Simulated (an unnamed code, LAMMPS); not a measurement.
# A ladder of settings on Zn2+ triflate in diethyl carbonate and gamma-butyrolactone at 300 K (155 atoms), part 2 of 3

One fixed geometry of Zn2+ triflate in diethyl carbonate and gamma-butyrolactone at 300 K (155 atoms) is solved on a ladder of settings. A setting counts as converged where the r.m.s. difference of forces stays under 1 % of the r.m.s. force.

unnamed code; Kohn-Sham DFT, PBE+D3(BJ), PAW (set soft_2), plane waves.

The cell: 43 C, 29 O, 74 H, 2 S, 6 F and 1 Zn. The network of contacts between molecules at the start is that of the classical potential that made the cell. The density was typed from a rule of thumb and may lie off the real one at this temperature. The Brillouin zone is sampled at Γ only, in a cell whose shortest periodic width is 12 Å.

So far. Step 4 (Cutoff 300 eV): Forces differ from the reference by 108 meV/Å r.m.s., 11 % of their size, far over a tolerance of 1 %; the energy by +168 meV/atom, the pressure by +0.91 GPa and the gap by +0.018 eV. The setting is coarser than the default on purpose.

### Step 5. Functional RPBE+D3(BJ)

This functional strengthens the gradient correction of exchange, which tends to weaken binding against PBE. Besides, the parameters of the dispersion term change with the functional.

This step: Kohn-Sham DFT, RPBE+D3(BJ), PAW (set soft_2), plane waves (unnamed code).

File input.yaml:

```yaml
crystal:
  lattice:
    - [12.11045, 0.0, 0.0]
    - [0.0, 12.11045, 0.0]
    - [0.0, 0.0, 12.11045]
  atoms:
    [... the 155 atom lines of step 3 ...]
kpoints:
  mp_grid: { grid: [1, 1, 1] }
hamiltonian:
  xc: rpbe
  dispersion: d3bj
scf:
  occupations: { method: fixed }
output:
  forces: true
  stress: true
  populations: true
  dos:
    method: { smearing: { sigma: 0.1 } }
    de: 0.1
    projected: { site_lists: { C: [C], F: [F], H: [H], O: [O], S: [S] } }
  eigenvalues: true
```

Started as:

```sh
$ dft run input.yaml --threads 8 --pin off --max-ram 15872MiB --backend cpu --events-out ev --progress --plain --runs-dir out
```

Numbers of over 12 decimals in the logs are rounded to 6 here.

The log of the run:

```text
[...]
Crystal: 155 atoms, lattice volume = 1776.155 Å³
Basis set: ecut = 420 eV, 34697 PW (Γ), exchange–correlation on 162×162×162 points (8 copies of the dense FFT grid, shifted against one another)
Bands: 398, of which v1, the nominal top of the filled ones, is band 243 counted from 1 (242 counted from 0)
Symmetry: 1 space group operations
[...]
k-points: 1
[...]
SCF iter   1: F=—  HF=-38546.237324 eV  |F-HF|=—  |Δ(HF+E_count)|=         —  Δρ=6.50e-3  dr2=8.07e-1  ethr=1.77e-3  ⟨swp⟩=4.0  Hψ=1468  notcnv=0  defer=152
[...]
SCF iter  10: F=—  HF=-38546.019773 eV  |F-HF|=—  |Δ(HF+E_count)|=   3.65e-7  Δρ=2.92e-6  dr2=1.40e-7  ethr=1.42e-10  ⟨swp⟩=2.0  Hψ=491  notcnv=0  defer=151
SCF iter  11: F=-38546.019773 eV  HF=-38546.019773 eV  |F-HF|=3.36e-8  |Δ(HF+E_count)|=   1.01e-7  Δρ=1.06e-6  dr2=2.01e-8  ethr=2.06e-11  ⟨swp⟩=17.0  Hψ=2814  notcnv=0
SCF 1 converged in 11 iterations: F = -38546.019773 eV  dr2 = 2.01e-8
[...]
SCF converged after 11 iterations
Free energy (F): -38546.019773 eV
[...]
Internal energy: -38546.019773 eV  (E = F + TS)
E sigma→0 (E₀):  -38546.019773 eV
Fermi energy:    -0.348962 eV
[...]
Σ components = -38546.019773   (vs F -38546.019773, Δ=0.00e0)
--- Forces (eV/Å), atoms counted from 1 ---
  atom   1  C     -1.22388265     0.41530409     0.27506649
  atom   2  C      0.64612908     0.09906319     1.38231292
  atom   3  O      0.51317135    -0.30451622    -0.34889831
  atom   4  C     -0.86274734     0.33231732    -1.54508228
[...]
atom 155  Zn     1.20550061     1.40567851     0.97970633
  max |Σ_I F_I| component: 4.67e-5 eV/Å
--- Stress (GPa, compression-positive) ---
        2.206886      -0.358222      -0.489611
       -0.358222       3.732549      -0.334515
       -0.489611      -0.334515       0.831432
  P = ⅓ Tr σ = 2.2570 GPa (22.570 kbar)
--- Band table (eV) ---
[...]
--- Löwdin populations: 155 sites ---
  site symbol       q [e]
     0      C      4.4661
     1      C      4.0252
     2      O      6.3175
[...]
154     Zn     10.3705
  spilling = 0.013974 (of n_electrons = 486.000000)
```

It took 7.7 s on 8 threads of AMD EPYC 9R45 (Zen 5), shared host; peak memory 2.5 GiB; 52 s of CPU time.

Forces differ from the reference by 88 meV/Å r.m.s., 9.0 % of their size; the pressure by +0.58 GPa and the gap by -0.019 eV.

### Step 6. Accuracy high

The program's preset is set to high. The cutoff stays at 420 eV, so this doesn't test the plane-wave basis.

This step: Kohn-Sham DFT, PBE+D3(BJ), PAW (set soft_2), plane waves (unnamed code).

input.yaml, the sections that differ from step 5:

```yaml
hamiltonian:
  xc: pbe
  dispersion: d3bj
output:
  forces: true
  stress: true
  populations: true
  dos:
    method: { smearing: { sigma: 0.08 } }
    de: 0.1
    projected: { site_lists: { C: [C], F: [F], H: [H], O: [O], S: [S] } }
  eigenvalues: true
accuracy: high
# crystal, kpoints, scf: as in step 5
```

The log of the run:

```text
[...]
Crystal: 155 atoms, lattice volume = 1776.155 Å³
Basis set: ecut = 420 eV, 34697 PW (Γ), exchange–correlation on 192×192×192 points (8 copies of the dense FFT grid, shifted against one another)
Bands: 398, of which v1, the nominal top of the filled ones, is band 243 counted from 1 (242 counted from 0)
Symmetry: 1 space group operations
[...]
k-points: 1
[...]
SCF iter   1: F=—  HF=-38388.419455 eV  |F-HF|=—  |Δ(HF+E_count)|=         —  Δρ=5.21e-3  dr2=6.40e-1  ethr=1.77e-3  ⟨swp⟩=4.0  Hψ=1468  notcnv=0  defer=152
[...]
SCF iter  12: F=—  HF=-38388.256617 eV  |F-HF|=—  |Δ(HF+E_count)|=  9.82e-10  Δρ=4.91e-7  dr2=3.98e-9  ethr=3.67e-12  ⟨swp⟩=2.0  Hψ=482  notcnv=0
SCF iter  13: F=-38388.256617 eV  HF=-38388.256617 eV  |F-HF|=5.46e-10  |Δ(HF+E_count)|=  1.24e-10  Δρ=2.22e-7  dr2=8.16e-10  ethr=1.00e-12  ⟨swp⟩=5.0  Hψ=1425  notcnv=0
SCF 1 converged in 13 iterations: F = -38388.256617 eV  dr2 = 8.16e-10
[...]
SCF converged after 13 iterations
Free energy (F): -38388.256617 eV
[...]
Internal energy: -38388.256617 eV  (E = F + TS)
E sigma→0 (E₀):  -38388.256617 eV
Fermi energy:    -0.508007 eV
[...]
Σ components = -38388.256617   (vs F -38388.256617, Δ=0.00e0)
--- Forces (eV/Å), atoms counted from 1 ---
  atom   1  C     -1.05567760     0.37505689     0.22660114
  atom   2  C      0.51044712    -0.05555198     1.38810257
  atom   3  O      0.51024826    -0.22738569    -0.11057824
  atom   4  C     -0.84879185     0.29906611    -1.59120574
[...]
atom 155  Zn     1.06505176     1.34885246     0.98511496
  max |Σ_I F_I| component: 4.13e-5 eV/Å
--- Stress (GPa, compression-positive) ---
        1.669406      -0.345334      -0.394306
       -0.345334       3.015661      -0.358033
       -0.394307      -0.358033       0.337167
  P = ⅓ Tr σ = 1.6741 GPa (16.741 kbar)
--- Band table (eV) ---
[...]
--- Löwdin populations: 155 sites ---
  site symbol       q [e]
     0      C      4.4792
     1      C      4.0352
     2      O      6.3140
[...]
154     Zn     10.3774
  spilling = 0.013628 (of n_electrons = 486.000000)
```

Elapsed: 9 s, on 8 threads; peak memory 2.6 GiB.

Forces differ from the reference by 0.007 meV/Å r.m.s., 7.0e-4 % of their size, well within a tolerance of 1 %.

### Step 7. Support functions high

With localised support functions most steps grow linearly with size, though the diagonalisation grows faster unless the density matrix is cut; this run measures error and cost at this size.

This step: Kohn-Sham DFT, PBE+D3(BJ), PAW (set soft_2), localised support functions (high) (unnamed code).

input.yaml, the sections that differ from step 6:

```yaml
scf:
  occupations: { method: fixed }
  eigensolver: { kind: { support_functions: { accuracy: high } } }
  max_iter: 150
output:
  forces: true
  stress: true
  populations: true
  dos:
    method: { smearing: { sigma: 0.1 } }
    de: 0.1
    projected: { site_lists: { C: [C], F: [F], H: [H], O: [O], S: [S] } }
  eigenvalues: true
# crystal, kpoints, hamiltonian: as in step 6
# accuracy: removed
```

The log of the run:

```text
Warning: scf.eigensolver.kind.support_functions: disabling space-group detection — the functions' gradient is summed over unrotated k-points, so no spatial operation reduces the k-mesh or symmetrises the density; time reversal is kept, so that k and −k are solved as one point where they differ and the mesh holds both, and exact exchange and, on two spinor components, a DFT+U term hold to it where the run has them: [...]
Warning: basis.ecutwfc = 795 eV, auto-derived: no grid that the accuracy of the support functions lays serves the files at the lower one that their records recommend; a deck with other species or settings can derive another value
settings of this run that can trade accuracy for cost: scf.eigensolver.kind.support_functions [...]
Engine: dft, x86_64-unknown-linux-gnu
Pseudopotentials: kind: paw
Pseudopotential: C, paw, valence charge 4, recommended cutoff 420 eV (normal), C.paw
Pseudopotential: O, paw, valence charge 6, recommended cutoff 420 eV (normal), O.paw
Pseudopotential: H, paw, valence charge 1, recommended cutoff 420 eV (normal), H.paw
Pseudopotential: S, paw, valence charge 6, recommended cutoff 420 eV (normal), S.paw
Pseudopotential: F, paw, valence charge 7, recommended cutoff 420 eV (normal), F.paw
Pseudopotential: Zn, paw, valence charge 12, recommended cutoff 420 eV (normal), Zn.paw
[... 5 lines on functional and potentials left out ...]
Error: memory limit exceeded: the `scf loop` phase needs 18.55 GiB against the run's memory maximum of 15.50 GiB; largest carriers: support functions 12.39 GiB, kept support functions 2.32 GiB, density mixer 1.20 GiB, ion tables 0.98 GiB, unmodelled-tail allowance 0.47 GiB; [...]
with nothing else changed it takes a maximum of at least 18.55 GiB, with nothing to spare, and 20.40 GiB leaves up to a tenth: --max-ram 20.40GiB where that set the maximum, else more of the term that did, and with no share typed, where 20.40 GiB is over 0.88 of the host's memory or its container's limit, [...]
```

It took 3.6 s on 8 threads; peak memory 1.1 GiB.

The run ended with an error.

The program's message: “Error: memory limit exceeded: the `scf loop` phase needs 18.55 GiB against the run's memory maximum of 15.50 GiB; largest carriers: support functions 12.39 GiB, kept support functions 2.32 GiB, densit …”

The refusal is over memory: the job needs 18.55 GiB where 15.50 GiB were allowed.

### Step 8. Support functions high

After the refusal for memory the run is tried again with basis.xc_grid typed, in the hope of saving memory. Against the reference, the basis becomes support functions and the exchange-correlation grid changes.

input.yaml: that of step 7 with these lines changed.

```diff
@@ -25 +25,3 @@
   eigenvalues: true
+basis:
+  xc_grid: 1
```

The log of the run:

```text
Warning: scf.eigensolver.kind.support_functions: disabling space-group detection — the functions' gradient is summed over unrotated k-points, so no spatial operation reduces the k-mesh or symmetrises the density; time reversal is kept, so that k and −k are solved as one point where they differ and the mesh holds both, and exact exchange and, on two spinor components, a DFT+U term hold to it where the run has them: [...]
Warning: basis.ecutwfc = 795 eV, auto-derived: no grid that the accuracy of the support functions lays serves the files at the lower one that their records recommend; a deck with other species or settings can derive another value
Warning: support functions under the default level of basis.xc_grid: at basis.xc_grid: 1 exchange and correlation are summed on fewer points, where forces can miss the bounds of the functions' level; take no difference of energies between a run at 1 and one at another level, and run at basis.xc_grid: [...]
settings of this run that can trade accuracy for cost: scf.eigensolver.kind.support_functions [...]
Engine: dft, x86_64-unknown-linux-gnu
Pseudopotentials: kind: paw
Pseudopotential: C, paw, valence charge 4, recommended cutoff 420 eV (normal), C.paw
Pseudopotential: O, paw, valence charge 6, recommended cutoff 420 eV (normal), O.paw
Pseudopotential: H, paw, valence charge 1, recommended cutoff 420 eV (normal), H.paw
Pseudopotential: S, paw, valence charge 6, recommended cutoff 420 eV (normal), S.paw
Pseudopotential: F, paw, valence charge 7, recommended cutoff 420 eV (normal), F.paw
Pseudopotential: Zn, paw, valence charge 12, recommended cutoff 420 eV (normal), Zn.paw
Functional definition: PBE
  parameter kappa = 0.804
  parameter beta = 0.066725
  exchange = pbe_x(kappa = kappa, mu = beta*pi^2/3)
  correlation = pbe_c(beta = beta)
Error: memory limit exceeded: the `scf loop` phase needs 18.45 GiB against the run's memory maximum of 15.50 GiB; largest carriers: support functions 12.39 GiB, kept support functions 2.32 GiB, density mixer 1.20 GiB, iteration grids 0.76 GiB, ion tables 0.62 GiB; wavefunction blocks cannot be spilled: a run on support functions holds no wavefunction block
with nothing else changed it takes a maximum of at least 18.45 GiB, with nothing to spare, and 20.30 GiB leaves up to a tenth: --max-ram 20.30GiB where that set the maximum, else more of the term that did, and with no share typed, where 20.30 GiB is over 0.88 of the host's memory or its container's limit, [...]
```

Wall time 4.2 s (8 threads); peak memory 0.96 GiB.

The run ended with an error.

The program's message: “Error: memory limit exceeded: the `scf loop` phase needs 18.45 GiB against the run's memory maximum of 15.50 GiB; largest carriers: support functions 12.39 GiB, kept support functions 2.32 GiB, densit …”

The refusal is over memory: the job needs 18.45 GiB where 15.50 GiB were allowed.

### Step 9. Functional r2SCAN+D3(BJ) (500 eV)

The meta-GGA r2SCAN uses the kinetic energy density as well as the density and its gradient. Besides, the parameters of the dispersion term change with the functional and the cutoff goes from 420 to 500 eV.

This step: Kohn-Sham DFT, r2SCAN+D3(BJ), PAW (set soft_2), plane waves (unnamed code).

input.yaml, the sections that differ from step 8:

```yaml
hamiltonian:
  xc: r2scan
  dispersion: d3bj
scf:
  occupations: { method: fixed }
output:
  forces: true
  stress: true
  populations: intrinsic
  dos:
    method: { smearing: { sigma: 0.1 } }
    de: 0.1
    projected: { site_lists: { C: [C], F: [F], H: [H], O: [O], S: [S] } }
  eigenvalues: true
# crystal, kpoints: as in step 8
# basis: removed
```

The log of the run:

```text
Warning: the engine holds no damping parameters fitted to this dispersion correction and functional, so the run takes those fitted to r2scan beside the three-body term, which d3bj leaves out (hamiltonian.dispersion, under Limitations)
[...]
Crystal: 155 atoms, lattice volume = 1776.155 Å³
Basis set: ecut = 500 eV, 45025 PW (Γ), exchange–correlation on 360×360×360 points (64 copies of the dense FFT grid, shifted against one another)
Bands: 398, of which v1, the nominal top of the filled ones, is band 243 counted from 1 (242 counted from 0)
Symmetry: 1 space group operations
[...]
k-points: 1
[...]
SCF iter   1: F=—  HF=-38475.900475 eV  |F-HF|=—  |Δ(HF+E_count)|=         —  Δρ=9.36e-3  dr2=1.63e0  dr2_τ=1.27e1  ethr=1.77e-3  ⟨swp⟩=4.0  Hψ=1468  notcnv=0  defer=152
[...]
SCF iter  10: F=—  HF=-38474.530426 eV  |F-HF|=—  |Δ(HF+E_count)|=   2.92e-6  Δρ=3.21e-6  dr2=2.28e-7  dr2_τ=2.07e-8  ethr=3.88e-10  ⟨swp⟩=2.0  Hψ=483  notcnv=0  defer=151
SCF iter  11: F=-38474.530427 eV  HF=-38474.530427 eV  |F-HF|=9.14e-8  |Δ(HF+E_count)|=   5.90e-7  Δρ=1.45e-6  dr2=4.39e-8  dr2_τ=4.33e-9  ethr=2.06e-11  ⟨swp⟩=17.0  Hψ=2899  notcnv=0
SCF 1 converged in 11 iterations: F = -38474.530427 eV  dr2 = 4.39e-8
[...]
SCF converged after 11 iterations
Free energy (F): -38474.530427 eV
[...]
Internal energy: -38474.530427 eV  (E = F + TS)
E sigma→0 (E₀):  -38474.530427 eV
Fermi energy:    -0.946423 eV
[...]
Σ components = -38474.530427   (vs F -38474.530427, Δ=0.00e0)
--- Forces (eV/Å), atoms counted from 1 ---
  atom   1  C     -1.25611077     0.38877263     0.19624284
  atom   2  C      0.61471921     0.07089651     1.45572329
  atom   3  O      0.51784483    -0.24495062     0.30196791
  atom   4  C     -0.96643206     0.37993275    -1.39031060
[...]
atom 155  Zn     1.11287408     1.39769048     0.93749110
  max |Σ_I F_I| component: 2.18e-4 eV/Å
--- Stress (GPa, compression-positive) ---
       -0.243802      -0.320739      -0.278651
       -0.320740       0.884705      -0.370252
       -0.278651      -0.370252      -1.682546
  P = ⅓ Tr σ = -0.3472 GPa (-3.472 kbar)
--- Band table (eV) ---
[...]
--- intrinsic populations: 155 sites ---
  site symbol       q [e]
     0      C      4.5479
     1      C      4.0824
     2      O      6.3917
[...]
154     Zn     10.3828
  spilling = -0.000000 (of n_electrons = 486.000000)
```

Wall time 18 s (8 threads); peak memory 5 GiB.

Notices of the run: dispersion damping borrowed.

Forces differ from the reference by 200 meV/Å r.m.s., 20 % of their size; the pressure by -2.0 GPa and the gap by +0.59 eV. It took 18 s and 11 cycles; the reference's time can't be set against it, since the two runs asked for unlike analyses.

### Step 10. Dispersion off

The dispersion term is taken out, to show its share in the forces. Such a term doesn't depend on the density, so the levels stay.

This step: Kohn-Sham DFT, PBE, PAW (set soft_2), plane waves (unnamed code).

input.yaml: that of step 9 with these lines changed.

```diff
@@ -10,4 +10,3 @@
 hamiltonian:
-  xc: r2scan
-  dispersion: d3bj
+  xc: pbe
 scf:
@@ -19,3 +18,3 @@
   dos:
-    method: { smearing: { sigma: 0.1 } }
+    method: { smearing: { sigma: 0.08 } }
     de: 0.1
```

The log of the run:

```text
[...]
Crystal: 155 atoms, lattice volume = 1776.155 Å³
Basis set: ecut = 420 eV, 34697 PW (Γ), exchange–correlation on 162×162×162 points (8 copies of the dense FFT grid, shifted against one another)
Bands: 398, of which v1, the nominal top of the filled ones, is band 243 counted from 1 (242 counted from 0)
Symmetry: 1 space group operations
[...]
k-points: 1
[...]
SCF iter   1: F=—  HF=-38380.918801 eV  |F-HF|=—  |Δ(HF+E_count)|=         —  Δρ=5.21e-3  dr2=6.40e-1  ethr=1.77e-3  ⟨swp⟩=4.0  Hψ=1468  notcnv=0  defer=152
[...]
SCF iter  10: F=—  HF=-38380.755735 eV  |F-HF|=—  |Δ(HF+E_count)|=   7.57e-8  Δρ=2.81e-6  dr2=1.28e-7  ethr=2.06e-11  ⟨swp⟩=16.0  Hψ=2823  notcnv=0
SCF iter  11: F=-38380.755735 eV  HF=-38380.755735 eV  |F-HF|=6.53e-9  |Δ(HF+E_count)|=   7.19e-9  Δρ=1.02e-6  dr2=1.80e-8  ethr=2.06e-11  ⟨swp⟩=4.0  Hψ=1069  notcnv=0
SCF 1 converged in 11 iterations: F = -38380.755735 eV  dr2 = 1.80e-8
[...]
SCF converged after 11 iterations
Free energy (F): -38380.755735 eV
[...]
Internal energy: -38380.755735 eV  (E = F + TS)
E sigma→0 (E₀):  -38380.755735 eV
Fermi energy:    -0.508013 eV
[...]
Σ components = -38380.755735   (vs F -38380.755735, Δ=0.00e0)
--- Forces (eV/Å), atoms counted from 1 ---
  atom   1  C     -1.05555397     0.36879133     0.22424485
  atom   2  C      0.50547492    -0.06344948     1.39459861
  atom   3  O      0.50748780    -0.22045876    -0.10410163
  atom   4  C     -0.85742045     0.29702949    -1.58968712
[...]
atom 155  Zn     1.05307631     1.34806970     0.97993121
  max |Σ_I F_I| component: 3.78e-5 eV/Å
--- Stress (GPa, compression-positive) ---
        2.318641      -0.336292      -0.391235
       -0.336291       3.670881      -0.360367
       -0.391236      -0.360367       1.008061
  P = ⅓ Tr σ = 2.3325 GPa (23.325 kbar)
--- Band table (eV) ---
[...]
--- intrinsic populations: 155 sites ---
  site symbol       q [e]
     0      C      4.5512
     1      C      4.1001
     2      O      6.3692
[...]
154     Zn     10.4027
  spilling = 0.000000 (of n_electrons = 486.000000)
```

The job ended after 6.9 s (8 threads; peak memory 2.5 GiB).

Forces differ from the reference by 7.9 meV/Å r.m.s., 0.81 % of their size; the pressure by +0.66 GPa.

(Part 2 of 3 ends here.)

[Logs are printed without paths, hosts, clocks, repeated set-up lines and the standing remarks that a program may print on its own settings, such as how far it seeks lower states.]

[Hosts, paths, dates, database ids (printed as entryN), source tags and the programs' standing remarks are cut or masked in the printed files.]
